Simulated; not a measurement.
# Zr/AlN/TaC: current against voltage, part 3 of 4

Aim: the current through Zr/AlN/TaC at finite bias, with the potential solved under that bias. The lower electrode is Zr hcp(0001), the upper one TaC rock salt(111); the barrier is AlN zinc blende(111) (whole bilayers). In the first transport cell, after relaxation, the nearest pair of electrode and barrier is Zr–N at 2.12 Å, along the normal, at the lower face and Ta–Al at 3.20 Å, at a slant, at the upper one. All share a net of side 3.111 Å, which strains the lower electrode by -3.7 %, the upper one by -1.8 % and the barrier by +0.0 %, against typed lattice constants near PBE's. The first steps treat the bulk electrodes alone.

PBE DFT, plane waves, PAW files (the session's first sound run).

So far. Step 4 (Relaxing the interfaces): The largest force component on a free atom ends at 0.030 eV/Å. At one or more of this run's solves the program warned of density in the dipole ramp over its bound, where dipole, forces and levels can be off.

**5. Current under bias**

This step: PBE DFT, plane waves, PAW files; current against voltage, self-consistent between two reservoirs.

System of this step: Zr/AlN/TaC. The cell holds 31 atoms: 11 Zr, 2 N, 2 Al, 8 Ta and 8 C. Its edges and angles: a = 3.111 Å, b = 3.111 Å, c = 68.449 Å, α = 90.0°, β = 90.0°, γ = 120.0°. Regions: left electrode, 11 atoms (11 Zr); barrier, 4 atoms (2 N and 2 Al); right electrode, 16 atoms (8 Ta and 8 C). Vacuum lies along c.

Under bias the potential drop changes the barrier, so density and potential are solved anew at each voltage between two reservoirs. The leads must hold the reservoirs as well as the screening charge.

Input file input.yaml:

```yaml
crystal:
  lattice:
    - [3.111, 0.0, 0.0]
    - [-1.5555, 2.6942050312, 0.0]
    - [0.0, 0.0, 68.4493989224]
  atoms:
    - { symbol: Zr, position: [0.33333333, 0.66666667, 0.1022653246] }
    - { symbol: Zr, position: [0.0, 0.0, 0.1414767012] }
    - { symbol: Zr, position: [0.33333333, 0.66666667, 0.1806880778] }
    - { symbol: Zr, position: [0.0, 0.0, 0.2198994544] }
    - { symbol: Zr, position: [0.33333333, 0.66666667, 0.259110831] }
    - { symbol: Zr, position: [0.0, 0.0, 0.2983222076] }
    - { symbol: Zr, position: [0.33333333, 0.66666667, 0.3375335842] }
    - { symbol: Zr, position: [0.0, 0.0, 0.3767449608] }
    - { symbol: Zr, position: [0.33333333, 0.66666667, 0.4159563373] }
    - { symbol: Zr, position: [0.0, 0.0, 0.4551677139] }
    - { symbol: Zr, position: [0.33333333, 0.66666667, 0.497074291] }
    - { symbol: "N", position: [0.33333333, 0.66666667, 0.5280152845] }
    - { symbol: Al, position: [0.66666667, 0.33333333, 0.5371886263] }
    - { symbol: "N", position: [0.66666667, 0.33333333, 0.5649150847] }
    - { symbol: Al, position: [0.0, 0.0, 0.5752006217] }
    - { symbol: Ta, position: [0.33333333, 0.66666667, 0.6138161703] }
    - { symbol: C, position: [0.66666667, 0.33333333, 0.6302009689] }
    - { symbol: Ta, position: [0.0, 0.0, 0.6493105193] }
    - { symbol: C, position: [0.33333333, 0.66666667, 0.6684200698] }
    - { symbol: Ta, position: [0.66666667, 0.33333333, 0.6875296203] }
    - { symbol: C, position: [0.0, 0.0, 0.7066391707] }
    - { symbol: Ta, position: [0.33333333, 0.66666667, 0.7257487212] }
    - { symbol: C, position: [0.66666667, 0.33333333, 0.7448582717] }
    - { symbol: Ta, position: [0.0, 0.0, 0.7639678221] }
    - { symbol: C, position: [0.33333333, 0.66666667, 0.7830773726] }
    - { symbol: Ta, position: [0.66666667, 0.33333333, 0.8021869231] }
    - { symbol: C, position: [0.0, 0.0, 0.8212964735] }
    - { symbol: Ta, position: [0.33333333, 0.66666667, 0.840406024] }
    - { symbol: C, position: [0.66666667, 0.33333333, 0.8595155745] }
    - { symbol: Ta, position: [0.0, 0.0, 0.8786251249] }
    - { symbol: C, position: [0.33333333, 0.66666667, 0.8977346754] }
kpoints:
  mp_grid: { grid: [12, 12, 1] }
scf:
  occupations: { method: fermi_dirac, width: 0.1 }
  max_iter: 150
hamiltonian:
  xc: pbe
output:
  current_voltage:
    bias: [0.3, 0.5, -0.3, -0.5]
    kmesh: [18, 18]
    leads: [[4, 6], [22, 24]]
    electrode_ends: [10, 15]
  write_potential: true
  write_density: true
  volumetric_format: npy
  elf: true
```

Started as:

```
dft run input.yaml --threads 4 --pin off --max-ram 16384MiB --backend cpu --events-out ev --progress --plain --runs-dir out
```

Numbers of over 12 decimals in the logs are rounded to 6 here.

What it wrote:

```text
[...]
Crystal: 31 atoms, lattice volume = 573.720 Å³
Basis set: ecut = 420 eV, 11149 PW (Γ)
Bands: 173, of which v1, the nominal top of the filled ones, is band 142 counted from 1 (141 counted from 0)
Symmetry: 6 space group operations
[...]
k-points: 19 of 144 (time reversal used)
[...]
SCF iter   1: F=—  HF=-129341.283499 eV  |F-HF|=—  |Δ(HF+E_count)|=         —  Δρ=1.98e-2  dr2=5.82e2  ethr=1.77e-3  ⟨swp⟩=8.0  Hψ=15208  notcnv=0
[...]
SCF iter  10: F=-129339.578589 eV  HF=-129339.578589 eV  |F-HF|=4.10e-8  |Δ(HF+E_count)|=   2.02e-8  Δρ=1.35e-6  dr2=4.55e-8  ethr=3.52e-11  ⟨swp⟩=12.6  Hψ=11739  notcnv=0
SCF 1 converged in 10 iterations: F = -129339.578589 eV  dr2 = 4.55e-8
[...]
bias +0 V, iteration  1: dr2 2.53e-1 eV, mean Fermi level 12.0536 eV
bias +0 V, iteration  2: dr2 2.22e-3 eV, mean Fermi level 12.0562 eV
bias +0 V, iteration  3: dr2 1.60e-4 eV, mean Fermi level 12.0565 eV
bias +0 V, iteration  4: dr2 8.55e-6 eV, mean Fermi level 12.0567 eV
bias +0 V, iteration  5: dr2 1.40e-6 eV, mean Fermi level 12.0568 eV
bias +0 V, iteration  6: dr2 1.62e-7 eV, mean Fermi level 12.0569 eV
bias +0 V, iteration  7: dr2 2.92e-8 eV, mean Fermi level 12.0569 eV
bias +0.3 V, iteration  1: dr2 1.63e2 eV, mean Fermi level 12.0060 eV
bias +0.3 V, iteration  2: dr2 1.04e1 eV, mean Fermi level 12.0283 eV
bias +0.3 V, iteration  3: dr2 2.72e-1 eV, mean Fermi level 12.0372 eV
bias +0.3 V, iteration  4: dr2 1.62e-3 eV, mean Fermi level 12.0370 eV
bias +0.3 V, iteration  5: dr2 1.04e-4 eV, mean Fermi level 12.0367 eV
bias +0.3 V, iteration  6: dr2 5.70e-5 eV, mean Fermi level 12.0369 eV
bias +0.3 V, iteration  7: dr2 5.29e-6 eV, mean Fermi level 12.0368 eV
bias +0.3 V, iteration  8: dr2 3.30e-7 eV, mean Fermi level 12.0368 eV
bias +0.3 V, iteration  9: dr2 2.42e-8 eV, mean Fermi level 12.0368 eV
bias +0.5 V, iteration  1: dr2 3.78e-2 eV, mean Fermi level 12.0230 eV
bias +0.5 V, iteration  2: dr2 6.93e-3 eV, mean Fermi level 12.0226 eV
bias +0.5 V, iteration  3: dr2 5.48e-3 eV, mean Fermi level 12.0222 eV
bias +0.5 V, iteration  4: dr2 1.18e-4 eV, mean Fermi level 12.0222 eV
bias +0.5 V, iteration  5: dr2 3.51e-5 eV, mean Fermi level 12.0222 eV
bias +0.5 V, iteration  6: dr2 2.24e-6 eV, mean Fermi level 12.0222 eV
bias +0.5 V, iteration  7: dr2 4.86e-7 eV, mean Fermi level 12.0222 eV
bias +0.5 V, iteration  8: dr2 2.16e-7 eV, mean Fermi level 12.0221 eV
bias +0.5 V, iteration  9: dr2 2.24e-8 eV, mean Fermi level 12.0221 eV
bias -0.3 V, iteration  1: dr2 1.98e-1 eV, mean Fermi level 12.0747 eV
bias -0.3 V, iteration  2: dr2 5.37e-2 eV, mean Fermi level 12.0741 eV
bias -0.3 V, iteration  3: dr2 2.91e-4 eV, mean Fermi level 12.0747 eV
bias -0.3 V, iteration  4: dr2 1.96e-5 eV, mean Fermi level 12.0744 eV
bias -0.3 V, iteration  5: dr2 7.05e-6 eV, mean Fermi level 12.0744 eV
bias -0.3 V, iteration  6: dr2 9.35e-7 eV, mean Fermi level 12.0744 eV
bias -0.3 V, iteration  7: dr2 7.21e-8 eV, mean Fermi level 12.0744 eV
bias -0.5 V, iteration  1: dr2 2.39e-2 eV, mean Fermi level 12.0861 eV
bias -0.5 V, iteration  2: dr2 2.64e-3 eV, mean Fermi level 12.0862 eV
bias -0.5 V, iteration  3: dr2 1.52e-4 eV, mean Fermi level 12.0864 eV
bias -0.5 V, iteration  4: dr2 5.18e-6 eV, mean Fermi level 12.0863 eV
bias -0.5 V, iteration  5: dr2 4.37e-7 eV, mean Fermi level 12.0863 eV
bias -0.5 V, iteration  6: dr2 6.06e-8 eV, mean Fermi level 12.0863 eV
transmission: 178 of 1776 steps passed
transmission: 356 of 1776 steps passed
[...]
transmission: 1776 of 1776 steps passed
WARN: The output density's exchange-correlation potential varies sharply where the density is thin. Do not read a vacuum level from v_tot or v_xc, or from such a field of the output density. On a cell that repeats whose density bears no net charge and no dipole along the vacuum's axis use v_es (v_loc + v_h of the components); under efield.dipole_correction with no amplitude use v_es + v_field, which holds any externa [...]
SCF converged after 10 iterations
Free energy (F): -129339.578589 eV
[...]
Internal energy: -129338.877284 eV  (E = F + TS)
E sigma→0 (E₀):  -129339.227936 eV
Entropy (-TS):   -0.701304 eV (-22.623 meV/atom)
Fermi energy:    12.055601 eV
[...]
--- Band table (eV; the first three rows and the last of 19) ---
  k-point 0: bands = [... 138 lower, 12.1598, 12.2812, 12.2812, 12.2882, 12.3171, 12.3264, 12.4262, 12.5644, ... 27 higher]
  k-point 1: bands = [... 138 lower, 12.0599, 12.1989, 12.2968, 12.3301, 12.3728, 12.4056, 12.4621, 12.5577, ... 27 higher]
  k-point 2: bands = [... 138 lower, 11.9153, 12.0144, 12.0401, 12.0636, 12.1031, 12.1319, 12.1561, 12.3283, ... 27 higher]
  k-point 18: bands = [... 138 lower, 11.8906, 12.1070, 12.1485, 12.1570, 12.1630, 12.1794, 12.1910, 12.2091, ... 27 higher]
--- Current–voltage curve ---
  leads      : [4, 6] from 7.00 to 31.16 and [22, 24] from 43.14 to 61.45 Å, reservoirs outside 22.37 and 49.80
  electrodes : end at 34.02 and 42.02 Å
  density    : 259 bands, filled at a thermal energy of 1.000e-1 eV; current at 300 K
  bias (V)   current (A)   every other point   every other energy   edges, levels   drop (V)   electrons moved   misfit (meV)   iterations
        +0      0.0000e0            0.0000e0             0.0000e0        0.0000e0     +0.000            0.00e0           70.1   7
      +0.3     9.1318e-7           9.4440e-7            9.1292e-7       4.6655e-9     +0.284           2.60e-3           70.9   9
[...]
-0.3    -8.9422e-7          -1.2015e-6           -8.9290e-7       5.8494e-9     -0.273          -1.99e-3           62.9   7
      -0.5    -2.5794e-6          -2.3159e-6           -2.5749e-6       9.8150e-9     -0.451          -3.34e-3           57.4   6
  At 0 V the conductance is 1.3803e-6 S, 1.6468e13 S/m².
```

Wall time 26 min (4 threads of Arm Neoverse V1, shared host); peak memory 5.2 GiB.

Numbers from this step:

```yaml
free_energy: -129339.5786 eV
fermi_energy: 12.06 eV
conductance_at_zero_bias: 1.65e13 S/m²
```

Checks by voltage:

| bias (V) | current density (ampere/m²) | current on every other mesh point (ampere) | drop across the junction (V) | electrons moved | electrons in bound states | misfit, lower lead (eV) | misfit, upper lead (eV) | iterations |
| --- | --- | --- | --- | --- | --- | --- | --- | --- |
| -0.5 | -3.08e13 | -2.32e-6 | -0.4506 | -0.00334 | 1.11e-4 | 0.0473 | 0.05743 | 6 |
| -0.3 | -1.07e13 | -1.20e-6 | -0.2728 | -0.001991 | 6.46e-5 | 0.03831 | 0.0629 | 7 |
| 0 | 0 | 0 | 0 | 0 | 0 | 0.02819 | 0.07007 | 7 |
| 0.3 | 1.09e13 | 9.44e-7 | 0.2839 | 0.002596 | 6.73e-5 | 0.02522 | 0.07093 | 9 |
| 0.5 | 3.45e13 | 3.36e-6 | 0.4695 | 0.004305 | 1.16e-4 | 0.02184 | 0.07267 | 9 |

Cell area 8.382 Å^2. The current through one cell by bias:

```csv
bias (V),current through one cell (μA)
-0.500,-2.58
-0.300,-0.894
0.000,0
0.300,0.913
0.500,2.90
```

Bias 0 V. Transmission and channels, zone mean against energy, zero at the mean Fermi level:

```
energy (eV)  transmission  channels, left  channels, right
     -0.259        0.0230           0.769             1.11
     -0.233        0.0201           0.812             1.11
     -0.207        0.0177           0.645             1.13
     -0.181        0.0174           0.645             1.13
     -0.155        0.0178           0.682             1.17
     -0.129        0.0175           0.682             1.20
     -0.103        0.0162           0.682             1.20
     -0.078        0.0129           0.664             1.20
     -0.052        0.0118           0.552             1.24
     -0.026        0.0149           0.608             1.24
      0.000        0.0182           0.645             1.20
      0.026        0.0195           0.756             1.24
      0.052        0.0206           0.775             1.24
      0.078        0.0257            1.15             1.26
      0.103        0.0300            1.18             1.26
      0.129        0.0297            1.16             1.31
      0.155        0.0263            1.08             1.30
      0.181        0.0455            1.16             1.26
      0.207        0.0595            1.11             1.33
      0.233        0.0753            1.22             1.33
      0.259        0.0706            1.25             1.33
```

Bias 0.5 V. The transmission and channels, zone mean by energy, zero at the mean Fermi level:

| energy (eV) | transmission | channels, left | channels, right |
| --- | --- | --- | --- |
| -0.517 | 0.0474 | 1.21 | 1.11 |
| -0.491 | 0.0536 | 1.25 | 1.11 |
| -0.465 | 0.0554 | 1.25 | 1.11 |
| -0.439 | 0.0548 | 1.29 | 1.13 |
| -0.414 | 0.0608 | 1.47 | 1.13 |
| -0.388 | 0.0617 | 1.44 | 1.17 |
| -0.362 | 0.0666 | 1.40 | 1.20 |
| -0.336 | 0.0700 | 1.38 | 1.20 |
| -0.310 | 0.0662 | 1.36 | 1.24 |
| -0.284 | 0.0623 | 1.18 | 1.24 |
| -0.259 | 0.0656 | 1.18 | 1.24 |
| -0.233 | 0.0725 | 1.12 | 1.20 |
| -0.207 | 0.0552 | 0.972 | 1.24 |
| -0.181 | 0.0578 | 0.991 | 1.24 |
| -0.155 | 0.0606 | 0.880 | 1.26 |
| -0.129 | 0.0654 | 0.917 | 1.26 |
| -0.103 | 0.0722 | 0.917 | 1.31 |
| -0.078 | 0.0867 | 0.769 | 1.30 |
| -0.052 | 0.0504 | 0.657 | 1.26 |
| -0.026 | 0.0524 | 0.731 | 1.33 |
| 0.000 | 0.0535 | 0.812 | 1.33 |
| 0.026 | 0.0558 | 0.682 | 1.33 |
| 0.052 | 0.0647 | 0.645 | 1.33 |
| 0.078 | 0.0770 | 0.645 | 1.33 |
| 0.103 | 0.0967 | 0.682 | 1.37 |
| 0.129 | 0.114 | 0.682 | 1.37 |
| 0.155 | 0.124 | 0.664 | 1.37 |
| 0.181 | 0.117 | 0.552 | 1.37 |
| 0.207 | 0.107 | 0.608 | 1.37 |
| 0.233 | 0.0929 | 0.571 | 1.37 |
| 0.259 | 0.0711 | 0.682 | 1.37 |
| 0.284 | 0.0536 | 0.775 | 1.43 |
| 0.310 | 0.0499 | 0.960 | 1.44 |
| 0.362 | 0.0395 | 1.18 | 1.46 |
| 0.388 | 0.0338 | 1.16 | 1.5 |
| 0.414 | 0.0306 | 1.16 | 1.43 |
| 0.439 | 0.0323 | 1.11 | 1.43 |
| 0.465 | 0.0290 | 1.22 | 1.43 |
| 0.491 | 0.0312 | 1.21 | 1.43 |
| 0.517 | 0.0305 | 1.17 | 1.47 |

Bias -0.5 V. Transmission and channels, zone mean against energy, zero at the mean Fermi level:

```csv
energy (eV),transmission,"channels, left","channels, right"
-0.517,0.0131,0.657,1.01
-0.491,0.0145,0.769,1.01
-0.465,0.0113,0.812,1.02
-0.439,0.0104,0.682,1.06
-0.414,0.0102,0.645,1.06
-0.388,0.0103,0.682,1.06
-0.362,0.0109,0.682,1.06
-0.310,0.0124,0.664,1.06
-0.284,0.00862,0.552,1.06
-0.259,0.00800,0.608,1.06
-0.233,0.00726,0.571,1.06
-0.207,0.00792,0.682,1.06
-0.181,0.00792,0.775,1.07
-0.155,0.0193,0.904,1.09
-0.129,0.0476,1.18,1.09
-0.103,0.0421,1.18,1.09
-0.078,0.0342,1.16,1.11
-0.052,0.0358,1.16,1.11
-0.026,0.0412,1.11,1.11
0.000,0.0496,1.22,1.11
0.026,0.0575,1.21,1.13
0.052,0.0578,1.17,1.17
0.078,0.0649,1.17,1.20
0.103,0.0816,1.10,1.20
0.129,0.141,1.21,1.20
0.155,0.126,1.19,1.24
0.181,0.128,1.21,1.24
0.207,0.132,1.21,1.24
0.233,0.130,1.21,1.24
0.259,0.167,1.18,1.24
0.284,0.200,1.23,1.24
0.310,0.202,1.20,1.26
0.362,0.198,1.18,1.31
0.388,0.217,1.18,1.30
0.414,0.248,1.16,1.30
0.439,0.271,1.22,1.33
0.465,0.274,1.14,1.33
0.491,0.304,1.12,1.33
0.517,0.305,1.12,1.33
```

The Hartree potential energy less that at 0 V, planar mean by z:

```csv
z (Å),0.3 V (eV),0.5 V (eV),-0.3 V (eV),-0.5 V (eV)
0,7.0e-5,-6.1e-4,-0.00354,-0.00553
5,0.130,0.216,-0.132,-0.221
10,0.130,0.215,-0.132,-0.220
15,0.129,0.214,-0.131,-0.218
20,0.127,0.209,-0.122,-0.201
25,0.123,0.201,-0.118,-0.193
30,0.119,0.194,-0.110,-0.182
35,0.0914,0.160,-0.0573,-0.107
40,-0.0961,-0.140,0.0957,0.161
45,-0.159,-0.265,0.143,0.237
50,-0.160,-0.267,0.154,0.256
55,-0.169,-0.282,0.164,0.274
60,-0.170,-0.284,0.167,0.279
65,-0.0962,-0.161,0.0927,0.155
```

Electrostatic potential energy in the ca plane at fractional y = 0.667, with atoms of Zr and N and Ta and C within 0.2 Å of it. With pseudopotentials it is smooth inside the atoms' cores, unlike the true potential.

Ten even steps from '0' (-60 eV) to '9' (14 eV), each cell a mean:
```
99999987789999999999998889999888999999999987
99999987789999999999998889999888999999999987
78899988889999877899999899999989999987789998
24689999999998533589867999999999999853368999
00489999999996200278512799999999998630037999
00489999999996200278512799999999998620036999
23689999999997522589866899999999999753358999
77899988889999877899999999999999999987789998
```
Columns run along c (16.0 Å, from fractional 0.42 to 0.65 of the cell; values clipped at the 3rd and 97th percentile), rows up along a (3.1 Å). Atoms in or near the plane, at fractional coordinates: Zr at (0.42, 0.33), Zr at (0.50, 0.33), N at (0.53, 0.33), Ta at (0.61, 0.33).

Valence density in the ca plane at fractional y = 0.667, with atoms of Zr and N and Ta and C within 0.2 Å of it. It is the smooth field of the valence electrons, not physical close to the nuclei.

Values in e/Å³, 5 rows by 16 columns, each cell a mean:
```
0.1 0.2 0.2 0.3 0.6 0.2 0.2 0.3 0.5 0.7 0.6 0.3 0.7 0.6 0.4 0.3
0.2 0.4 0.3 0.2 0.4 0.2 0.2 0.7 0.5 0.5 0.5 0.5 0.5 0.4 0.5 0.7
1.1 2.0 0.8 0.1 0.1 0.1 0.5 3.5 1.2 0.2 0.6 1.3 0.4 0.2 1.5 3.3
1.5 2.7 1.0 0.1 0.1 0.1 0.7 4.1 1.5 0.2 0.7 1.5 0.4 0.2 1.9 3.8
0.4 0.7 0.4 0.1 0.2 0.1 0.2 1.5 0.6 0.3 0.5 0.7 0.4 0.3 0.7 1.4
```
Columns run along c (16.0 Å, from fractional 0.51 to 0.74 of the cell), rows up along a (3.1 Å). Atoms in or near the plane, at fractional coordinates: N at (0.53, 0.33), Ta at (0.61, 0.33), C at (0.67, 0.33), Ta at (0.73, 0.33).

ELF in the ca plane at fractional y = 0.667, with atoms of Zr and N and Ta and C within 0.2 Å of it. It is the smooth field of the valence electrons, not physical close to the nuclei.

Ten even steps from '0' (0.03) to '9' (0.84), each cell a mean:
```
11123321257998435643235763233123213325874224
11112211258998435643236763243123123325875224
10367863135776334422222563111367422225642222
61599995101232223226874233214788852123325775
84784696100000122157447322237853785212137448
84783596100000122157338312237842785212137338
72699995101122223237875233224888863123326886
20368873124675334322332453112477521125642332
```
Columns run along c (16.0 Å, from fractional 0.51 to 0.74 of the cell), rows up along a (3.1 Å). Atoms in or near the plane, at fractional coordinates: N at (0.53, 0.33), Ta at (0.61, 0.33), C at (0.67, 0.33), Ta at (0.73, 0.33).

All 5 points reached self-consistency. On every other mesh point the currents change by up to 34 %. The leads' potential repeats within 73 meV, on the large side, so longer leads could move the currents.

[end of part 3 of 4]

[Logs are printed without paths, hosts, clocks, repeated set-up lines and the standing remarks that a program may print on its own settings, such as how far it seeks lower states.]

[Hosts, paths, dates, database ids (printed as entryN), source tags and the programs' standing remarks are cut or masked in the printed files.]
